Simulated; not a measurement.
## From PBE to G0W0: PtSe2/PtSe2 (1T bilayer)

How far does one-shot GW move the PBE gap of PtSe2/PtSe2 (1T bilayer)?

Method: PBE, then G0W0 on it, plane waves, PAW.

### Step 1. Set-up

The cell holds 6 atoms: 2 Pt and 4 Se. Its edges and angles: a = 3.750 Å, b = 3.750 Å, c = 43.900 Å, α = 90.0°, β = 90.0°, γ = 120.0°. It derives from Pt1Se2. Regions: layer 1 (PtSe2), 3 atoms (1 Pt and 2 Se); layer 2 (PtSe2), 3 atoms (1 Pt and 2 Se). Vacuum lies along c.

The start is a generated structure, not a measured one. At the settings of the band run the largest force is still 0.10 eV/Å. Spin-orbit coupling is left out unless a step names it. The Coulomb interaction is cut off across the vacuum.

### Step 2. Relaxing the structure

Gaps follow bond lengths, so the structure is brought to rest first.

This step: DFT, PBE-D3(BJ), plane waves, PAW; PAW set soft_1.

Input file input.yaml:

```yaml
crystal:
  lattice:
    - [3.75, 0.0, 0.0]
    - [-1.875, 3.2475952642, 0.0]
    - [0.0, 0.0, 43.9]
  atoms:
    - { symbol: Pt, position: [0.0, 0.0, 0.4348519362] }
    - { symbol: Se, position: [0.3333333333, 0.6666666667, 0.4646924829] }
    - { symbol: Se, position: [0.6666666667, 0.3333333333, 0.4050113895] }
    - { symbol: Pt, position: [0.3333333333, 0.6666666667, 0.5651480638] }
    - { symbol: Se, position: [0.6666666667, 0.3333333333, 0.5949886105] }
    - { symbol: Se, position: [0.0, 0.0, 0.5353075171] }
  periodic: [true, true, false]
kpoints:
  mp_grid: { grid: [6, 6, 1] }
hamiltonian:
  xc: pbe
  dispersion: d3bj
  pseudopotentials: { kind: paw, paw: { folder: soft_1 } }
scf:
  occupations: { method: fermi_dirac, width: 0.02 }
relax:
  f_tol: 0.01
  max_steps: 100
  cell: {}
```

On the command line:

```sh
> dft run input.yaml --threads 3 --pin off --max-ram 92160MiB --backend cuda --events-out ev --progress --plain --runs-dir out --devices 1 --max-vram 13GiB
```

Numbers of over 12 decimals in the logs are rounded to 6 here.

The log of the run:

```text
GPUs: using 1 of 1 available (devices: 1).
Engine: dft, x86_64-unknown-linux-gnu
Pseudopotentials: kind: paw
Pseudopotential: Pt, paw, valence charge 18, recommended cutoff 420 eV (normal), soft_1/Pt.paw
Pseudopotential: Se, paw, valence charge 16, recommended cutoff 420 eV (normal), soft_1/Se.paw
Functional definition: PBE
  parameter kappa = 0.804
  parameter beta = 0.066725
  exchange = pbe_x(kappa = kappa, mu = beta*pi^2/3)
  correlation = pbe_c(beta = beta)
device memory: the entry about to start is reckoned to put 4.8 GiB on a device that reports 63.1 GiB free (of which the cap on the GPU budget leaves the run 13.0 GiB)
GPU FFT provider: cuFFT
GPU libraries: cuBLAS 13.8.2, cuFFT 12.4.0, cuSOLVER 12.3.4
Crystal: 6 atoms, lattice volume = 534.635 Å³
Basis set: ecut = 420 eV, 10527 PW (Γ), exchange–correlation on 54×54×600 points (8 copies of the dense FFT grid, shifted against one another)
Bands: 60, of which v1, the nominal top of the filled ones, is band 50 counted from 1 (49 counted from 0)
Symmetry: 12 space group operations
Space group: P-3m1 (ITA 164), of the structure as read, at distance tolerance 8.1e-5 Å
k-points: 7 of 36
Non-local potential: Pt, projectors of the file, l = 0: 3, l = 1: 2, l = 2: 2, l = 3: 1
Non-local potential: Se, projectors of the file, l = 0: 2, l = 1: 2, l = 2: 3, l = 3: 1
PAW form: soft (Blöchl's): semilocal exchange-correlation on the pseudo side does not see the compensation charge
PAW one-centre angular grid: Pt, 590 points (default); XC on 64 Gauss nodes
PAW one-centre angular grid: Se, 590 points (default); XC on 64 Gauss nodes
Initial density: superposition of atomic densities (neutral atoms: chi_scale 0, normalization atom)
Initial wavefunctions: pseudopotential atomic-orbital guess
GPU buffer pool allocated for 218700 grid points (all kernels)
GPU transforms: local potential and band sums: pruned to the plane-wave sphere, on 25×25×300
Functional: x = pbe(κ = 0.804, μ = 0.219515), c = pbe(β = 0.066725)
SCF iter   1: F=—  HF=-46931.826275 eV  |F-HF|=—  |Δ(HF+E_count)|=         —  Δρ=3.90e-2  dr2=9.05e0  ethr=3.10e-3  ⟨swp⟩=13.4  Hψ=2168  notcnv=0
preconditioner: auto → Resta (q_TF=auto, 2.063 Å⁻¹)  ε∞=2.3  [insulator: Δε(μ)=1.371 eV  Ē_g=9.337 eV  σ=0.020 eV  W_gap=1.00  n_scr=94 (ndim 8)  ℏωp=10.7 eV  f_vac=0.730  D(μ)=0.00/eV (n_scr^D=0)  ε∞_Penn≈2.3  vacuum switching on, ρ_ref=6.3e-3 e/Å³]
SCF iter   2: F=—  HF=-46931.221094 eV  |F-HF|=—  |Δ(HF+E_count)|=   6.05e-1  Δρ=2.24e-2  dr2=5.32e0  ethr=3.10e-3  ⟨swp⟩=4.1  Hψ=1037  notcnv=0  defer=42
SCF iter   3: F=—  HF=-46930.248509 eV  |F-HF|=—  |Δ(HF+E_count)|=   9.73e-1  Δρ=9.11e-3  dr2=1.88e-1  ethr=3.10e-3  ⟨swp⟩=3.0  Hψ=772  notcnv=0  defer=30
SCF iter   4: F=—  HF=-46930.223411 eV  |F-HF|=—  |Δ(HF+E_count)|=   2.51e-2  Δρ=1.69e-3  dr2=1.31e-1  ethr=1.88e-4  ⟨swp⟩=3.4  Hψ=812  notcnv=0  defer=38
SCF iter   5: F=—  HF=-46930.215305 eV  |F-HF|=—  |Δ(HF+E_count)|=   8.11e-3  Δρ=9.05e-4  dr2=3.44e-2  ethr=1.31e-4  ⟨swp⟩=3.3  Hψ=632  notcnv=0  defer=38
SCF iter   6: F=—  HF=-46930.212872 eV  |F-HF|=—  |Δ(HF+E_count)|=   2.43e-3  Δρ=3.41e-4  dr2=1.50e-3  ethr=3.44e-5  ⟨swp⟩=3.0  Hψ=622  notcnv=0  defer=38
SCF iter   7: F=—  HF=-46930.213019 eV  |F-HF|=—  |Δ(HF+E_count)|=   1.47e-4  Δρ=1.32e-4  dr2=5.32e-4  ethr=1.50e-6  ⟨swp⟩=2.4  Hψ=543  notcnv=0  defer=38
SCF iter   8: F=—  HF=-46930.212674 eV  |F-HF|=—  |Δ(HF+E_count)|=   3.45e-4  Δρ=2.48e-5  dr2=1.16e-5  ethr=5.32e-7  ⟨swp⟩=2.6  Hψ=560  notcnv=0  defer=38
SCF iter   9: F=—  HF=-46930.212993 eV  |F-HF|=—  |Δ(HF+E_count)|=   3.19e-4  Δρ=8.57e-6  dr2=5.11e-7  ethr=1.16e-8  ⟨swp⟩=3.6  Hψ=920  notcnv=0  defer=38
SCF iter  10: F=-46930.212993 eV  HF=-46930.212993 eV  |F-HF|=4.20e-8  |Δ(HF+E_count)|=   2.40e-7  Δρ=1.75e-6  dr2=3.51e-8  ethr=1.00e-10  ⟨swp⟩=7.0  Hψ=1902  notcnv=0
SCF 1 converged in 10 iterations: F = -46930.212993 eV  dr2 = 3.51e-8
  greatest PAW one-centre occupation: 1.000 electrons in one spin orbital (limit 2), on the Pt atom at site 3 (counted from 0), in its partial waves of l = 0
relax step   1: F+E_penalty+E_count = -46930.21299326 eV  Δ(F+E_penalty+E_count) = +0.000e0 eV  max|allowed force component| = 9.485e-2 eV/Å  Δτ_max = 0.0000 Å  P = -2.723 N/m  Ω = 534.635 Å³  fix = [c, alpha, beta]  reactions: c -0.000 N/m  (10 SCF iters, dr2 threshold 1.00e-7 eV, accepted)
[...]
relax step   2: F+E_penalty+E_count = -46930.22435627 eV  Δ(F+E_penalty+E_count) = -1.136e-2 eV  max|allowed force component| = 1.124e-1 eV/Å  Δτ_max = 0.1914 Å  P = +0.933 N/m  Ω = 519.415 Å³  energy of the carried Pulay correction = +9.268e-4 eV  fix = [c, alpha, beta]  reactions: c +0.000 N/m  (10 SCF iters, dr2 threshold 6.00e-7 eV, accepted)
[...]
relax step   3: F+E_penalty+E_count = -46930.23269981 eV  Δ(F+E_penalty+E_count) = -8.344e-3 eV  max|allowed force component| = 1.604e-1 eV/Å  Δτ_max = 0.1775 Å  P = +1.262 N/m  Ω = 518.644 Å³  energy of the carried Pulay correction = +9.745e-4 eV  fix = [c, alpha, beta]  reactions: c +0.000 N/m  (10 SCF iters, dr2 threshold 6.00e-7 eV, accepted)
[...]
relax step   4: F+E_penalty+E_count = -46930.24005127 eV  Δ(F+E_penalty+E_count) = -7.351e-3 eV  max|allowed force component| = 8.508e-2 eV/Å  Δτ_max = 0.0585 Å  P = -0.217 N/m  Ω = 521.677 Å³  energy of the carried Pulay correction = +7.874e-4 eV  fix = [c, alpha, beta]  reactions: c -0.000 N/m  (8 SCF iters, dr2 threshold 6.00e-7 eV, accepted)
[...]
relax step   5: F+E_penalty+E_count = -46930.24076032 eV  Δ(F+E_penalty+E_count) = -7.090e-4 eV  max|allowed force component| = 7.303e-2 eV/Å  Δτ_max = 0.0501 Å  P = +0.237 N/m  Ω = 523.996 Å³  energy of the carried Pulay correction = +6.450e-4 eV  fix = [c, alpha, beta]  reactions: c +0.000 N/m  (8 SCF iters, dr2 threshold 4.52e-7 eV, accepted)
[...]
relax step   6: F+E_penalty+E_count = -46930.24175872 eV  Δ(F+E_penalty+E_count) = -9.984e-4 eV  max|allowed force component| = 2.391e-3 eV/Å  Δτ_max = 0.0119 Å  P = -0.004 N/m  Ω = 523.202 Å³  energy of the carried Pulay correction = +6.937e-4 eV  fix = [c, alpha, beta]  reactions: c -0.000 N/m  (6 SCF iters, dr2 threshold 3.33e-7 eV, accepted)
[...]
relax step   7: F+E_penalty+E_count = -46930.24103949 eV  Δ(F+E_penalty+E_count) = +7.192e-4 eV  max|allowed force component| = 2.620e-3 eV/Å  Δτ_max = 0.0000 Å  P = -0.002 N/m  Ω = 523.202 Å³  fix = [c, alpha, beta]  reactions: c -0.000 N/m  stress off target by 1.85e-3 N/m on what of the cell is left free  SCF on the basis re-selected at this cell (its energy is not comparable with the rows above)  (8 SCF iters)
basis re-selected at this cell: Δ(F+E_penalty+E_count) = +7.192e-4 eV, ΔP = +0.002 N/m vs the last step (what re-selecting the basis moved, of the pressure what is left beyond the Pulay correction that the steps carried, after the strain that the cell walked since its last selection, with what the two solves' SCF thresholds leave and, on support functions, any second-order correction that the steps lacked; it is no measure of the basis error at this ecutwfc). The dense FFT grid was sized anew with the basis: this SCF ran on 25×25×300 points, the steps before it on 27×27×300, so part of this shift can come from that change (see relax.cell in the input reference). [rest of the remark cut]
SCF converged after 8 iterations
Free energy (F): -46930.241039 eV
Harris-Foulkes:  -46930.241039 eV  (|F-HF|=3.93e-10)
Internal energy: -46930.241039 eV  (E = F + TS)
E sigma→0 (E₀):  -46930.241039 eV
Fermi energy:    -4.746759 eV
--- Per-component energies (eV) ---
  E_band       = -3696.926948
  E_kinetic    = 1633.750828
  E_local      = -585754.888702  (includes V_loc(G=0)·N_el)
  E_nonlocal   = -1008.897680
  E_hartree    = 291863.510073
  E_xc         = -804.756306
  E_vxc        = -903.872245  (∫ρ·V_xc dr)
  E_paw        = -27488.933398  (= ΣΔE_a)
  E_vpaw       = -1390.039510  (= ΣTr[D̂ρ^β])
  E_aug_tail   = 0.000766  (compensation charges beyond the density's cutoff)
  E_ewald      = 274632.152303
  E_disp       = -2.178923  (pairwise vdW)
  E_smearing   = -0.000000  (= −TS)
  E_closure    = 0.000000  (closes the sum)
  Σ components = -46930.241039   (vs F -46930.241039, Δ=0.00e0)
--- Forces (eV/Å), atoms counted from 1 ---
  atom   1  Pt    -0.00000000    -0.00000000     0.00086275
  atom   2  Se    -0.00000000    -0.00000000    -0.00012017
  atom   3  Se     0.00000000     0.00000000    -0.00261970
  atom   4  Pt     0.00000000     0.00000000    -0.00086275
  atom   5  Se    -0.00000000    -0.00000000     0.00261970
  atom   6  Se     0.00000000     0.00000000     0.00012017
  max |Σ_I F_I| component: 5.78e-19 eV/Å
--- 2D stress c σ (N/m, compression-positive) ---
       -0.001850       0.000000      -0.000000
        0.000000      -0.001850       0.000000
       -0.000000       0.000000      -0.000000
  P = ½ c Tr σ = -0.0018 N/m
--- Band table (eV; the first three rows and the last of 7) ---
  k-point 0: bands = [... 46 lower, -5.7699, -5.6287, -5.6287, -5.5011, -2.7966, -2.7966, -2.6679, -2.6679, ... 6 higher]
  k-point 1: bands = [... 46 lower, -5.8689, -5.8481, -5.6820, -5.2331, -4.0937, -3.7967, -3.1566, -2.9430, ... 6 higher]
  k-point 2: bands = [... 46 lower, -6.6057, -6.4913, -6.4478, -6.0830, -4.1533, -3.4445, -3.2588, -2.9467, ... 6 higher]
  k-point 6: bands = [... 46 lower, -6.7206, -6.6169, -6.6158, -6.6158, -4.2808, -3.9191, -3.9191, -3.5490, ... 6 higher]
  ° read free of the cell's end (the report's vacuum.weakly_bound_levels)
--- Relaxed structure (6 steps of the walk, 6 accepted, 1 SCFs on fresh bases) ---
  F+E_penalty+E_count = -46930.24103949 eV   max|allowed force component| = 2.620e-3 eV/Å   (the final SCF, on the basis selected at the relaxed cell)
  cell:  # Å, volume = 523.2024 Å³
    - [3.709687, 0.0, 0]
    - [-1.854844, 3.212683, 0]
    - [0, 0, 43.9]
  atoms:
    - { symbol: Pt, position: [3.3027230644979703e-18, 9.436351612851325e-19, 0.436738] }
    - { symbol: Se, position: [0.333333, 0.666667, 0.466751] }
    - { symbol: Se, position: [0.666667, 0.333333, 0.406527] }
    - { symbol: Pt, position: [0.333333, 0.666667, 0.563262] }
    - { symbol: Se, position: [0.666667, 0.333333, 0.593473] }
    - { symbol: Se, position: [-3.604723786712753e-18, -1.0299210819179349e-18, 0.533249] }
```

Run time: 19 s. Hardware: 1 × NVIDIA H100 80GB HBM3 (shared by 6 runs) with 3 threads of AMD EPYC 7R13 (Zen 3), shared host; peak memory 1.1 GiB; 30 s of CPU time.

The steps of the relaxation:

| step | energy less that of the first step (eV) | largest force component (eV/Å) | volume (Å³) |
| --- | --- | --- | --- |
| 1 | 0.0000 | 0.0948 | 534.64 |
| 2 | -0.0114 | 0.1124 | 519.42 |
| 3 | -0.0197 | 0.1604 | 518.64 |
| 4 | -0.0271 | 0.0851 | 521.68 |
| 5 | -0.0278 | 0.0730 | 524.00 |
| 6 | -0.0288 | 0.0024 | 523.20 |
| 7* | -0.0280 | 0.0026 | 523.20 |

Relaxation steps marked * repeat the geometry before them on a plane-wave basis chosen anew for their cell, so energy and pressure can jump there.

The run keeps the 12 symmetry operations that it works with, so distortions that break them were not tested.

| cell as run | before | after | change |
| --- | --- | --- | --- |
| a (Å) | 3.750 | 3.710 | -1.1 % |
| b (Å) | 3.750 | 3.710 | -1.1 % |

The atoms that moved most (Å, along periodic axes as changes of fractional coordinates times the final cell, across vacuum about the mean position):

| atom | dx | dy | dz | length |
| --- | --- | --- | --- | --- |
| Se2 | 0.000 | 0.000 | 0.090 | 0.090 |
| Se6 | 0.000 | 0.000 | -0.090 | 0.090 |
| Pt1 | 0.000 | 0.000 | 0.083 | 0.083 |
| Pt4 | 0.000 | 0.000 | -0.083 | 0.083 |
| Se5 | 0.000 | 0.000 | -0.067 | 0.067 |
| Se3 | 0.000 | 0.000 | 0.067 | 0.067 |

The relaxed structure:

```xyz
6
Lattice="3.7097 0.0000 0.0000 -1.8548 3.2127 0.0000 0.0000 0.0000 43.9000" Properties=species:S:1:pos:R:3
Pt    0.0000    0.0000   19.1728
Se    0.0000    2.1418   20.4904
Se    1.8548    1.0709   17.8465
Pt    0.0000    2.1418   24.7272
Se    1.8548    1.0709   26.0535
Se    0.0000    0.0000   23.4096
```

### Step 3. Bands along the symmetry lines

The cheap functional maps the bands first; the places of the edges decide which points the dearer methods must see.

This step: DFT, PBE, plane waves, PAW; PAW set soft_1.

The cell differs from the one that the last finished run ended in (c 43.900 → 39.600 Å).

Input file input.yaml:

```yaml
crystal:
  lattice:
    - [3.7096870707, 0.0, 0.0]
    - [-1.8548435354, 3.2126832433, 0.0]
    - [0.0, 0.0, 39.6]
  atoms:
    - { symbol: Pt, position: [0.0, 0.0, 0.4298689117] }
    - { symbol: Se, position: [0.3333333333, 0.6666666667, 0.4631409329] }
    - { symbol: Se, position: [0.6666666667, 0.3333333333, 0.3963767553] }
    - { symbol: Pt, position: [0.3333333333, 0.6666666667, 0.5701310883] }
    - { symbol: Se, position: [0.6666666667, 0.3333333333, 0.6036232447] }
    - { symbol: Se, position: [0.0, 0.0, 0.5368590671] }
  periodic: [true, true, false]
kpoints:
  mp_grid: { grid: [6, 6, 1] }
  band_path:
    path:
      - [0, 0, 0]
      - [0.5, 0, 0]
      - [0.3333333333333, 0.3333333333333, 0]
      - [0, 0, 0]
    npoints: 10
hamiltonian:
  xc: pbe
  pseudopotentials: { kind: paw, paw: { folder: soft_1 } }
scf:
  occupations: { method: fermi_dirac, width: 0.02 }
  n_extra_bands: 6
output:
  eigenvalues: true
  forces: true
  stress: true
  write_density: true
  write_potential: true
  elf: true
  volumetric_format: npy
```

The log of the run:

```text
[...]
GPUs: using 1 of 1 available (devices: 1).
[...]
GPU FFT provider: cuFFT
GPU libraries: cuBLAS 13.8.2, cuFFT 12.4.0, cuSOLVER 12.3.4
Crystal: 6 atoms, lattice volume = 471.955 Å³
Basis set: ecut = 420 eV, 9289 PW (Γ), exchange–correlation on 50×50×540 points (8 copies of the dense FFT grid, shifted against one another)
Bands: 56, of which v1, the nominal top of the filled ones, is band 50 counted from 1 (49 counted from 0)
Symmetry: 12 space group operations
[...]
k-points: 7 of 36
[...]
GPU buffer pool allocated for 168750 grid points (all kernels)
[...]
SCF iter   1: F=—  HF=-46929.670031 eV  |F-HF|=—  |Δ(HF+E_count)|=         —  Δρ=4.14e-2  dr2=8.88e0  ethr=3.10e-3  ⟨swp⟩=13.0  Hψ=2031  notcnv=0
[...]
SCF iter  11: F=-46928.062124 eV  HF=-46928.062124 eV  |F-HF|=1.13e-9  |Δ(HF+E_count)|=   9.32e-8  Δρ=8.39e-7  dr2=1.50e-8  ethr=1.00e-10  ⟨swp⟩=25.9  Hψ=4151  notcnv=0
SCF 1 converged in 11 iterations: F = -46928.062124 eV  dr2 = 1.50e-8
[...]
NSCF: frozen V_eff on 31 k-points
WARN: The input density's exchange-correlation potential varies sharply where the density is thin. Do not read a vacuum level from v_tot or v_xc, or from such a field of the output density. On a cell that repeats whose density bears no net charge and no dipole along the vacuum's axis use v_es (v_loc + v_h of the components); under efield.dipole_correction with no amplitude use v_es + v_field, which holds any external [...]
SCF converged after 11 iterations
Free energy (F): -46928.062124 eV
[...]
Internal energy: -46928.062124 eV  (E = F + TS)
E sigma→0 (E₀):  -46928.062124 eV
Fermi energy:    -4.746768 eV
[...]
--- Forces (eV/Å), atoms counted from 1 ---
  atom   1  Pt    -0.00000000    -0.00000000    -0.08289178
  atom   2  Se     0.00000000    -0.00000000    -0.04586802
  atom   3  Se    -0.00000000    -0.00000000    -0.10272771
  atom   4  Pt     0.00000000     0.00000000     0.08289178
  atom   5  Se     0.00000000     0.00000000     0.10272771
  atom   6  Se    -0.00000000     0.00000000     0.04586802
  max |Σ_I F_I| component: 6.94e-18 eV/Å
--- 2D stress c σ (N/m, compression-positive) ---
        3.005509      -0.000000       0.000000
       -0.000000       3.005509       0.000000
        0.000000       0.000000       0.000000
  P = ½ c Tr σ = 3.0055 N/m
--- Band table (eV; the first three rows and the last of 7) ---
  k-point 0: bands = [... 46 lower, -5.7699, -5.6287, -5.6287, -5.5012, -2.7966, -2.7966, -2.6679, -2.6679, ... 2 higher]
  k-point 1: bands = [... 46 lower, -5.8689, -5.8481, -5.6820, -5.2331, -4.0937, -3.7967, -3.1566, -2.9430, ... 2 higher]
  k-point 2: bands = [... 46 lower, -6.6057, -6.4913, -6.4478, -6.0830, -4.1533, -3.4445, -3.2588, -2.9467, ... 2 higher]
  k-point 6: bands = [... 46 lower, -6.7206, -6.6169, -6.6158, -6.6158, -4.2808, -3.9191, -3.9191, -3.5490, ... 2 higher]
```

Run time: 6 s. Hardware: 1 × NVIDIA H100 80GB HBM3 (shared by 6 runs) with 3 threads; peak memory 1.1 GiB.

Numbers from this step:

```yaml
filled_bands: 50
gap: 0.6581 eV
valence_top_at: k = (0.067, 0.067, 0.000)
conduction_bottom_at: k = (0.250, 0.000, 0.000)
least_direct_gap: 1.103 eV
cell_height: 39.6 Å
thickness_between_outer_atoms: 8.207 Å
ionisation_potential_top_face: 5.137 eV
electron_affinity_top_face: 4.478 eV
```

The gap is indirect, with the least direct gap 0.44 eV higher.

The electronic bands at the labelled points (eV, zero at the top of the highest nominally filled band):

| point | band 47 | band 48 | band 49 | band 50 | band 51 | band 52 | band 53 | band 54 |
| --- | --- | --- | --- | --- | --- | --- | --- | --- |
| Γ | -0.63 | -0.49 | -0.49 | -0.36 | 2.34 | 2.34 | 2.47 | 2.47 |
| halfway | -0.99 | -0.97 | -0.82 | -0.59 | 0.66 | 1.37 | 1.86 | 2.12 |
| M | -2.45 | -2.27 | -2.23 | -1.77 | 1.60 | 1.96 | 2.15 | 2.32 |
| halfway | -1.92 | -1.63 | -1.57 | -1.45 | 1.12 | 1.32 | 1.77 | 1.90 |
| K | -1.58 | -1.48 | -1.48 | -1.48 | 0.86 | 1.22 | 1.22 | 1.59 |
| halfway | -1.41 | -1.10 | -0.71 | -0.49 | 0.97 | 1.14 | 1.37 | 1.79 |
| Γ | -0.63 | -0.49 | -0.49 | -0.36 | 2.34 | 2.34 | 2.47 | 2.47 |

ELF in the ca plane at fractional y = 0.000, with atoms of Pt and Se within 0.2 Å of it. It is the smooth field of the valence electrons, not physical close to the nuclei.

Ten even steps from '0' (0.00) to '9' (0.88), each cell a mean:
```
00000000000000000001235666532101799425741000
00000000000000000011233565332100499878731111
00000000000000001234443333344420157777432344
00000000000000012466665323466651013443333467
00000000000000024677765212567763000122333578
00000000000000013577765322567762001223333477
00000000000000001355654323456531035665322356
00000000000000000122333454333210378888632222
00000000000000000001234566432101699657741000
00000000000000000001246666642002898314641000
```
Columns run along c (16.0 Å, from fractional 0.21 to 0.62 of the cell), rows up along a (3.7 Å). Atoms in or near the plane, at fractional coordinates: Pt at (0.43, 0.00), Se at (0.54, 0.00).

Electrostatic potential energy in the ca plane at fractional y = 0.000, with atoms of Pt and Se within 0.2 Å of it. With pseudopotentials it is smooth inside the atoms' cores, unlike the true potential.

Ten even steps from '0' (-44 eV) to '9' (0 eV), each cell a mean:
```
99999999999999999999971000179999975896589999
99999999999999999999985101489999985444789999
99999999999999999999988666889999998777888999
99999999999999999998888888888899999998888888
99999999999999999998778999877899999998877777
99999999999999999998888999888899999998877888
99999999999999999999888878888999999888888888
99999999999999999999987323689999987556889999
99999999999999999999983000279999975674689999
99999999999999999999970000079999965997489999
```
Columns run along c (16.0 Å, from fractional 0.21 to 0.62 of the cell; values clipped at the 3rd and 97th percentile), rows up along a (3.7 Å). Atoms in or near the plane, at fractional coordinates: Pt at (0.43, 0.00), Se at (0.54, 0.00).

(Part 1 of 2 ends here.)

[Paths, hosts, dates, memory and timing lines, banners, echoed tables and standing remarks are left out of the program output.]

[Logs are printed without paths, hosts, clocks, repeated set-up lines and the standing remarks that a program may print on its own settings, such as how far it seeks lower states.]

[Runs of the session that timed out or met a known fault of the program may be left out.]

[Cells called generated may have been cut or substituted from an entry of the Crystallography Open Database or the Materials Project.]

[Hosts, paths, dates, database ids (printed as entryN), source tags and the programs' standing remarks are cut or masked in the printed files.]
